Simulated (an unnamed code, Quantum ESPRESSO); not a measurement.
# Band offsets of the GaP/ZnS(110) superlattice, 5 + 5 layers, a = 5.37 Å, part 4 of 7

Aim: valence and conduction offsets of the GaP/ZnS(110) superlattice, 5 + 5 layers, a = 5.37 Å from the line-up of mean potentials.

Quantum ESPRESSO 7.5; plane-wave DFT, LDA, GBRV ultrasoft pseudopotentials; cross-check by the unnamed code with PAW datasets.

So far. Step 3 (Self-consistent run of bulk GaP): The run needed 9 iterations to bring the estimated error under 1e-07 Ry. Step 6 (Macroscopic average of bulk GaP): In a crystal the running mean should be flat; that of average.x keeps a ripple of 0.26 eV. The line-up therefore uses an exact Fourier window on the same potential.

### 8. Band structure of bulk ZnS

b.bands.in

```
&control
  prefix = 'b.bands'
  outdir = './out'
  pseudo_dir = './pseudo'
  calculation = 'bands'
/
&system
  ibrav = 0
  nat = 4
  ntyp = 2
  ecutwfc = 40
  ecutrho = 200
  occupations = 'smearing'
  smearing = 'fd'
  degauss = 0.002
  nbnd = 34
/
&electrons
  conv_thr = 1e-07
  mixing_beta = 0.5
  electron_maxstep = 120
/
ATOMIC_SPECIES
  Zn  65.3800  zn_lda_v1.uspp.F.UPF
  S   32.0600  s_lda_v1.4.uspp.F.UPF
CELL_PARAMETERS angstrom
  5.37000000000000 0.00000000000000 0.00000000000000
  0.00000000000000 3.79716341497176 0.00000000000000
  0.00000000000000 0.00000000000000 3.79716341497176
ATOMIC_POSITIONS crystal
  Zn  0.000000000000 0.000000000000 0.000000000000
  S   0.250000000000 0.500000000000 0.000000000000
  Zn  0.500000000000 0.500000000000 0.500000000000
  S   0.750000000000 0.000000000000 0.500000000000
K_POINTS crystal_b
6
  0.0000000000 0.0000000000 0.0000000000 20
  1.0000000000 0.0000000000 0.0000000000 1
  0.0000000000 0.0000000000 0.0000000000 20
  0.5000000000 0.0000000000 0.5000000000 1
  0.0000000000 0.0000000000 0.0000000000 20
  0.0000000000 0.5000000000 0.5000000000 1
```

Launch:

```bash
$ cp -r out/b.save out/b.bands.save
$ cp out/b.xml out/b.bands.xml
$ OMP_NUM_THREADS=1 mpirun -n 4 pw.x -nk 4 -in b.bands.in > b.bands.out
```

The log of the run:

```text
[banner, memory and clock lines left out]
Program PWSCF v.7.5 starts

          URL

     Atomic positions and unit cell read from directory:
     ./out/b.bands.save/

     Found identity + (  0.5000 -0.5000 -0.5000) symmetry
     This is a supercell, fractional translations are disabled
     Message from routine setup:
     using ibrav=0 with symmetry is DISCOURAGED, use correct ibrav instead

     G-vector sticks info

     bravais-lattice index     =            0
     lattice parameter (alat)  =      10.1478  a.u.
     unit-cell volume          =     522.5038 (a.u.)^3
     number of atoms/cell      =            4
     number of atomic types    =            2
     number of electrons       =        52.00
     number of Kohn-Sham states=           34
     kinetic-energy cutoff     =      40.0000  Ry
     charge density cutoff     =     200.0000  Ry
     Exchange-correlation=  SLA  PZ   NOGX NOGC
                           (   1   1   0   0   0   0   0)

     celldm(1)=  10.147829  celldm(2)=   0.000000  celldm(3)=   0.000000
     celldm(4)=   0.000000  celldm(5)=   0.000000  celldm(6)=   0.000000

     crystal axes: (cart. coord. in units of alat)
               a(1) = (   1.000000   0.000000   0.000000 )
               a(2) = (   0.000000   0.707107   0.000000 )
               a(3) = (   0.000000   0.000000   0.707107 )

     reciprocal axes: (cart. coord. in units 2 pi/alat)
               b(1) = (  1.000000  0.000000  0.000000 )
               b(2) = (  0.000000  1.414214  0.000000 )
               b(3) = (  0.000000  0.000000  1.414214 )

     PseudoPot. # 1 for Zn read from file:
     ./pseudo/zn_lda_v1.uspp.F.UPF
     Pseudo is Ultrasoft, Zval = 20.0
     Generated by new atomic code, or converted to UPF format
     Using radial grid of  943 points,  6 beta functions with:
                l(1) =   0
                l(2) =   0
                l(3) =   1
                l(4) =   1
                l(5) =   2
                l(6) =   2
     Q(r) pseudized with  8 coefficients,  rinner =    1.100   1.100   1.100
                                                       1.100   1.100

     PseudoPot. # 2 for S  read from file:
     ./pseudo/s_lda_v1.4.uspp.F.UPF
     Pseudo is Ultrasoft + core correction, Zval =  6.0
     Generated by new atomic code, or converted to UPF format
     Using radial grid of  907 points,  6 beta functions with:
                l(1) =   0
                l(2) =   0
                l(3) =   1
                l(4) =   1
                l(5) =   2
                l(6) =   2
     Q(r) pseudized with  8 coefficients,  rinner =    1.300   1.300   1.300
                                                       1.300   1.300

     atomic species   valence    mass     pseudopotential
     Zn               20.00    65.38000     Zn( 1.00)
     S                 6.00    32.06000     S ( 1.00)

      8 Sym. Ops. (no inversion) found

   Cartesian axes

     site n.     atom                  positions (alat units)
         1        Zn     tau(   1) = (   0.0000000   0.0000000   0.0000000  )
         2        S      tau(   2) = (   0.2500000   0.3535534   0.0000000  )
         3        Zn     tau(   3) = (   0.5000000   0.3535534   0.3535534  )
         4        S      tau(   4) = (   0.7500000   0.0000000   0.3535534  )

     number of k points=    63  Fermi-Dirac smearing, width (Ry)=  0.0020
                       cart. coord. in units 2pi/alat
        k(    1) = (   0.0000000   0.0000000   0.0000000), wk =   0.0317460
        k(    2) = (   0.0500000   0.0000000   0.0000000), wk =   0.0317460
        k(    3) = (   0.1000000   0.0000000   0.0000000), wk =   0.0317460
        k(    4) = (   0.1500000   0.0000000   0.0000000), wk =   0.0317460
        k(    5) = (   0.2000000   0.0000000   0.0000000), wk =   0.0317460
        k(    6) = (   0.2500000   0.0000000   0.0000000), wk =   0.0317460
        k(    7) = (   0.3000000   0.0000000   0.0000000), wk =   0.0317460
        k(    8) = (   0.3500000   0.0000000   0.0000000), wk =   0.0317460
        k(    9) = (   0.4000000   0.0000000   0.0000000), wk =   0.0317460
        k(   10) = (   0.4500000   0.0000000   0.0000000), wk =   0.0317460
        k(   11) = (   0.5000000   0.0000000   0.0000000), wk =   0.0317460
        k(   12) = (   0.5500000   0.0000000   0.0000000), wk =   0.0317460
        k(   13) = (   0.6000000   0.0000000   0.0000000), wk =   0.0317460
        k(   14) = (   0.6500000   0.0000000   0.0000000), wk =   0.0317460
        k(   15) = (   0.7000000   0.0000000   0.0000000), wk =   0.0317460
        k(   16) = (   0.7500000   0.0000000   0.0000000), wk =   0.0317460
        k(   17) = (   0.8000000   0.0000000   0.0000000), wk =   0.0317460
        k(   18) = (   0.8500000   0.0000000   0.0000000), wk =   0.0317460
        k(   19) = (   0.9000000   0.0000000   0.0000000), wk =   0.0317460
        k(   20) = (   0.9500000   0.0000000   0.0000000), wk =   0.0317460
        k(   21) = (   1.0000000   0.0000000   0.0000000), wk =   0.0317460
        k(   22) = (   0.0000000   0.0000000   0.0000000), wk =   0.0317460
        k(   23) = (   0.0250000   0.0000000   0.0353553), wk =   0.0317460
        k(   24) = (   0.0500000   0.0000000   0.0707107), wk =   0.0317460
        k(   25) = (   0.0750000   0.0000000   0.1060660), wk =   0.0317460
        k(   26) = (   0.1000000   0.0000000   0.1414214), wk =   0.0317460
        k(   27) = (   0.1250000   0.0000000   0.1767767), wk =   0.0317460
        k(   28) = (   0.1500000   0.0000000   0.2121320), wk =   0.0317460
        k(   29) = (   0.1750000   0.0000000   0.2474874), wk =   0.0317460
        k(   30) = (   0.2000000   0.0000000   0.2828427), wk =   0.0317460
        k(   31) = (   0.2250000   0.0000000   0.3181981), wk =   0.0317460
        k(   32) = (   0.2500000   0.0000000   0.3535534), wk =   0.0317460
        k(   33) = (   0.2750000   0.0000000   0.3889087), wk =   0.0317460
        k(   34) = (   0.3000000   0.0000000   0.4242641), wk =   0.0317460
        k(   35) = (   0.3250000   0.0000000   0.4596194), wk =   0.0317460
        k(   36) = (   0.3500000   0.0000000   0.4949747), wk =   0.0317460
        k(   37) = (   0.3750000   0.0000000   0.5303301), wk =   0.0317460
        k(   38) = (   0.4000000   0.0000000   0.5656854), wk =   0.0317460
        k(   39) = (   0.4250000   0.0000000   0.6010408), wk =   0.0317460
        k(   40) = (   0.4500000   0.0000000   0.6363961), wk =   0.0317460
        k(   41) = (   0.4750000   0.0000000   0.6717514), wk =   0.0317460
        k(   42) = (   0.5000000   0.0000000   0.7071068), wk =   0.0317460
        k(   43) = (   0.0000000   0.0000000   0.0000000), wk =   0.0317460
[...]
15.4227  15.4227

          k = 0.0000 0.0000 0.0000 (  2245 PWs)   bands (ev):

  -117.4509-117.4485 -72.0836 -72.0836 -72.0836 -72.0814 -72.0813 -72.0813
    -6.5260  -5.2015   0.1452   0.1862   0.1862   0.1862   0.5377   0.5377
     0.6945   0.6945   0.7735   0.9204   1.9968   4.4182   4.4182   6.7406
     6.7406   6.7406   8.6738   9.8852  10.6171  12.9412  12.9412  12.9413
    17.5582  18.3483

          k = 0.0000 0.0354 0.0354 (  2233 PWs)   bands (ev):

  -117.4509-117.4485 -72.0836 -72.0836 -72.0836 -72.0814 -72.0813 -72.0813
    -6.5192  -5.2013   0.1491   0.1852   0.1878   0.1878   0.5355   0.5383
     0.6937   0.6950   0.7724   0.9256   1.9962   4.4026   4.4041   6.6670
     6.7210   6.7210   8.7535   9.9253  10.6536  12.9041  12.9693  12.9693
    17.4810  18.2368

          k = 0.0000 0.0707 0.0707 (  2231 PWs)   bands (ev):

  -117.4509-117.4485 -72.0836 -72.0836 -72.0836 -72.0814 -72.0813 -72.0813
    -6.4989  -5.2009   0.1605   0.1822   0.1927   0.1927   0.5293   0.5401
     0.6914   0.6965   0.7690   0.9404   1.9944   4.3578   4.3635   6.4749
     6.6635   6.6636   8.9629  10.0435  10.7611  12.7977  13.0523  13.0523
    17.2742  17.9365

          k = 0.0000 0.1061 0.1061 (  2239 PWs)   bands (ev):

  -117.4509-117.4485 -72.0836 -72.0836 -72.0836 -72.0814 -72.0813 -72.0813
    -6.4655  -5.2002   0.1774   0.1786   0.2007   0.2007   0.5203   0.5434
     0.6877   0.6988   0.7632   0.9631   1.9914   4.2896   4.3016   6.2146
     6.5717   6.5718   9.2494  10.2336  10.9338  12.6354  13.1867  13.1867
    16.9806  17.5290

          k = 0.0000 0.1414 0.1414 (  2251 PWs)   bands (ev):

  -117.4509-117.4485 -72.0836 -72.0836 -72.0836 -72.0814 -72.0813 -72.0813
    -6.4193  -5.1993   0.1711   0.2018   0.2119   0.2119   0.5100   0.5485
     0.6827   0.7021   0.7547   0.9911   1.9875   4.2062   4.2255   5.9211
     6.4509   6.4510   9.5739  10.4865  11.1631  12.4331  13.3676  13.3676
    16.6315  17.0795

          k = 0.0000 0.1768 0.1768 (  2248 PWs)   bands (ev):

  -117.4509-117.4485 -72.0836 -72.0836 -72.0836 -72.0814 -72.0813 -72.0813
    -6.3611  -5.1983   0.1637   0.2261   0.2261   0.2283   0.4996   0.5559
     0.6768   0.7061   0.7435   1.0218   1.9828   4.1163   4.1435   5.6129
     6.3070   6.3071   9.9110  10.7911  11.4379  12.2061  13.5892  13.5892
    16.2488  16.5178

          k = 0.0000 0.2121 0.2121 (  2248 PWs)   bands (ev):

  -117.4509-117.4485 -72.0836 -72.0836 -72.0836 -72.0814 -72.0813 -72.0813
    -6.2917  -5.1973   0.1557   0.2433   0.2433   0.2555   0.4901   0.5662
     0.6703   0.7108   0.7292   1.0524   1.9778   4.0289   4.0637   5.2997
     6.1462   6.1463  10.2417  11.1342  11.7448  11.9669  13.8460  13.8460
    15.8512  15.9562

          k = 0.0000 0.2475 0.2475 (  2252 PWs)   bands (ev):

  -117.4509-117.4485 -72.0836 -72.0836 -72.0836 -72.0814 -72.0814 -72.0813
    -6.2122  -5.1964   0.1476   0.2631   0.2631   0.2805   0.4822   0.5801
     0.6637   0.7118   0.7161   1.0800   1.9730   3.9518   3.9934   4.9865
     5.9743   5.9743  10.5474  11.4977  11.7254  12.0656  14.1327  14.1328
    15.4203  15.4587

          k = 0.0000 0.2828 0.2828 (  2228 PWs)   bands (ev):

  -117.4509-117.4485 -72.0836 -72.0836 -72.0836 -72.0814 -72.0814 -72.0813
    -6.1240  -5.1957   0.1400   0.2855   0.2855   0.3004   0.4763   0.5977
     0.6577   0.6917   0.7218   1.1021   1.9689   3.8916   3.9387   4.6760
     5.7963   5.7964  10.8071  11.4896  11.8521  12.3719  14.4450  14.4450
    14.9420  15.1009

          k = 0.0000 0.3182 0.3182 (  2238 PWs)   bands (ev):

  -117.4509-117.4485 -72.0836 -72.0836 -72.0836 -72.0814 -72.0814 -72.0814
    -6.0287  -5.1953   0.1335   0.3099   0.3099   0.3132   0.4726   0.6181
     0.6532   0.6698   0.7278   1.1164   1.9662   3.8533   3.9041   4.3700
     5.6170   5.6171  10.9926  11.2731  12.1390  12.6128  14.5804  14.7790
    14.7790  14.8289

          k = 0.0000 0.3536 0.3536 (  2242 PWs)   bands (ev):

  -117.4509-117.4485 -72.0836 -72.0836 -72.0836 -72.0814 -72.0814 -72.0814
    -5.9281  -5.1951   0.1286   0.3176   0.3361   0.3361   0.4714   0.6335
     0.6512   0.6540   0.7340   1.1213   1.9652   3.8402   3.8922   4.0698
     5.4403   5.4403  10.9904  11.1783  12.2574  12.7095  14.4371  14.7219
    15.1317  15.1317

          k = 0.0000 0.3889 0.3889 (  2230 PWs)   bands (ev):

  -117.4509-117.4485 -72.0836 -72.0836 -72.0836 -72.0814 -72.0814 -72.0814
    -5.8244  -5.1953   0.1256   0.3132   0.3635   0.3635   0.4726   0.6181
     0.6529   0.6699   0.7402   1.1164   1.9662   3.7767   3.8533   3.9041
     5.2696   5.2696  10.8108  11.1954  12.1390  12.6128  14.5804  14.8290
    15.4409  15.5004

          k = 0.0000 0.4243 0.4243 (  2212 PWs)   bands (ev):

  -117.4508-117.4485 -72.0836 -72.0836 -72.0836 -72.0814 -72.0814 -72.0814
    -5.7202  -5.1957   0.1247   0.3004   0.3916   0.3916   0.4763   0.5977
     0.6599   0.6917   0.7462   1.1021   1.9689   3.4921   3.8916   3.9387
     5.1080   5.1081  10.6284  11.1647  11.8521  12.3719  14.9420  15.1009
    15.6172  15.8829

          k = 0.0000 0.4596 0.4596 (  2232 PWs)   bands (ev):

  -117.4508-117.4485 -72.0836 -72.0836 -72.0836 -72.0814 -72.0814 -72.0814
    -5.6180  -5.1964   0.1258   0.2805   0.4194   0.4194   0.4822   0.5801
     0.6739   0.7118   0.7519   1.0800   1.9730   3.2181   3.9518   3.9934
     4.9584   4.9584  10.4613  11.0916  11.4977  12.0656  15.4203  15.4587
    15.8719  16.2769

          k = 0.0000 0.4950 0.4950 (  2232 PWs)   bands (ev):

  -117.4508-117.4485 -72.0836 -72.0836 -72.0836 -72.0814 -72.0814 -72.0814
    -5.5208  -5.1973   0.1286   0.2555   0.4464   0.4464   0.4901   0.5662
     0.6962   0.7292   0.7572   1.0524   1.9778   2.9571   4.0289   4.0637
     4.8230   4.8230  10.3128  10.9964  11.1342  11.7448  15.8512  15.9562
    16.1755  16.6793

          k = 0.0000 0.5303 0.5303 (  2224 PWs)   bands (ev):

  -117.4508-117.4485 -72.0836 -72.0836 -72.0836 -72.0814 -72.0814 -72.0814
    -5.4316  -5.1983   0.1323   0.2284   0.4714   0.4714   0.4996   0.5559
     0.7281   0.7435   0.7619   1.0218   1.9828   2.7127   4.1163   4.1435
     4.7041   4.7042  10.1847  10.7911  10.8960  11.4379  16.2489  16.5007
    16.5178  17.0865

          k = 0.0000 0.5657 0.5657 (  2226 PWs)   bands (ev):

  -117.4508-117.4485 -72.0836 -72.0836 -72.0836 -72.0814 -72.0814 -72.0814
    -5.3534  -5.1993   0.1363   0.2018   0.4936   0.4937   0.5100   0.5485
     0.7547   0.7659   0.7695   0.9911   1.9875   2.4897   4.2062   4.2255
     4.6038   4.6039  10.0782  10.4865  10.8026  11.1631  16.6315  16.8216
    17.0818  17.4915

          k = 0.0000 0.6010 0.6010 (  2234 PWs)   bands (ev):

  -117.4508-117.4485 -72.0836 -72.0836 -72.0836 -72.0814 -72.0814 -72.0814
    -5.2890  -5.2002   0.1400   0.1785   0.5121   0.5122   0.5204   0.5434
     0.7631   0.7692   0.8177   0.9631   1.9914   2.2949   4.2896   4.3015
     4.5238   4.5238   9.9944  10.2336  10.7242  10.9338  16.9806  17.1131
    17.6233  17.8823

          k = 0.0000 0.6364 0.6364 (  2238 PWs)   bands (ev):

  -117.4508-117.4485 -72.0836 -72.0836 -72.0836 -72.0814 -72.0814 -72.0814
    -5.2411  -5.2009   0.1428   0.1605   0.5259   0.5261   0.5295   0.5401
     0.7688   0.7716   0.8667   0.9404   1.9944   2.1384   4.3578   4.3635
     4.4655   4.4656   9.9339  10.0435  10.6655  10.7611  17.2743  17.3490
    18.1052  18.2345

          k = 0.0000 0.6718 0.6718 (  2220 PWs)   bands (ev):

  -117.4508-117.4485 -72.0836 -72.0836 -72.0836 -72.0814 -72.0814 -72.0814
    -5.2115  -5.2013   0.1446   0.1491   0.5341   0.5348   0.5361   0.5383
     0.7721   0.7732   0.9053   0.9256   1.9962   2.0340   4.4026   4.4041
     4.4301   4.4301   9.8974   9.9253  10.6293  10.6536  17.4810  17.5040
    18.4640  18.4999

          k = 0.0000 0.7071 0.7071 (  2212 PWs)   bands (ev):

  -117.4508-117.4485 -72.0836 -72.0836 -72.0836 -72.0814 -72.0814 -72.0814
    -5.2015  -5.2015   0.1449   0.1455   0.5368   0.5377   0.5377   0.5386
     0.7730   0.7739   0.9204   0.9204   1.9968   1.9969   4.4181   4.4182
     4.4182   4.4184   9.8852   9.8852  10.6171  10.6171  17.5582  17.5583
    18.6034  18.6035

     XML data file, pseudopotentials, collected wavefunctions

```

Read from the output:

- valence top, on the run's zero: 6.741 eV
- conduction bottom, on the run's zero: 8.674 eV
- gap by band count: 1.933 eV

Band numbers count within the set of bands kept for display; the cell holds two formula units, so the X point along 001 folds onto the zone centre. Electronic bands along the path, in eV, zero at the Fermi level, which the smearing puts inside the gap; v1 is the highest filled band, c1 the lowest empty one:

```
  point     v4     v3     v2     v1    c1    c2    c3    c4
      L  -1.94  -1.94  -1.94  -1.94  2.09  2.09  5.71  5.71
halfway  -3.55  -2.70  -1.52  -1.52  2.28  3.10  4.82  5.74
      Γ  -3.35  -1.03  -1.03  -1.03  0.90  2.11  2.85  5.17
halfway  -3.88  -3.70  -2.33  -2.33  3.22  3.41  4.49  4.94
      X  -3.35  -3.35  -3.35  -3.35  2.11  2.11  2.85  2.85
```

### 9. Potential by pp.x of bulk ZnS

b.pot.in

```
&inputpp
  prefix = 'b'
  outdir = './out'
  filplot = 'b.pot.dat'
  plot_num = 11
/
```

Launch:

```bash
$ OMP_NUM_THREADS=1 mpirun -n 4 pp.x -in b.pot.in > b.pot.out
```

### 10. Macroscopic average of bulk ZnS

b.avg.in

```
1
b.pot.dat
1.0
40
3
7.1755989047
```

Launch:

```bash
$ OMP_NUM_THREADS=1 average.x < b.avg.in > b.avg.out
```

Numbers from this step:

| Property | Result |
| --- | --- |
| average.x's running mean over the crystal, on the run's own zero | 3.572 eV |
| mean potential by an exact Fourier window over the crystal, on the run's own zero | 3.572 eV |

In a crystal the running mean should be flat; that of average.x keeps a ripple of 0.25 eV. The line-up therefore uses an exact Fourier window on the same potential.

[end of part 4 of 7]

[Logs are printed without paths, hosts, clocks, repeated set-up lines and the standing remarks that a program may print on its own settings, such as how far it seeks lower states.]

[Hosts, paths, dates, database ids (printed as entryN), source tags and the programs' standing remarks are cut or masked in the printed files.]

[Maps of the electrostatic potential energy from the unnamed code leave out the sawtooth potential of an applied field or a dipole correction, so their vacuum need not be flat; planar profiles and work functions include it.]
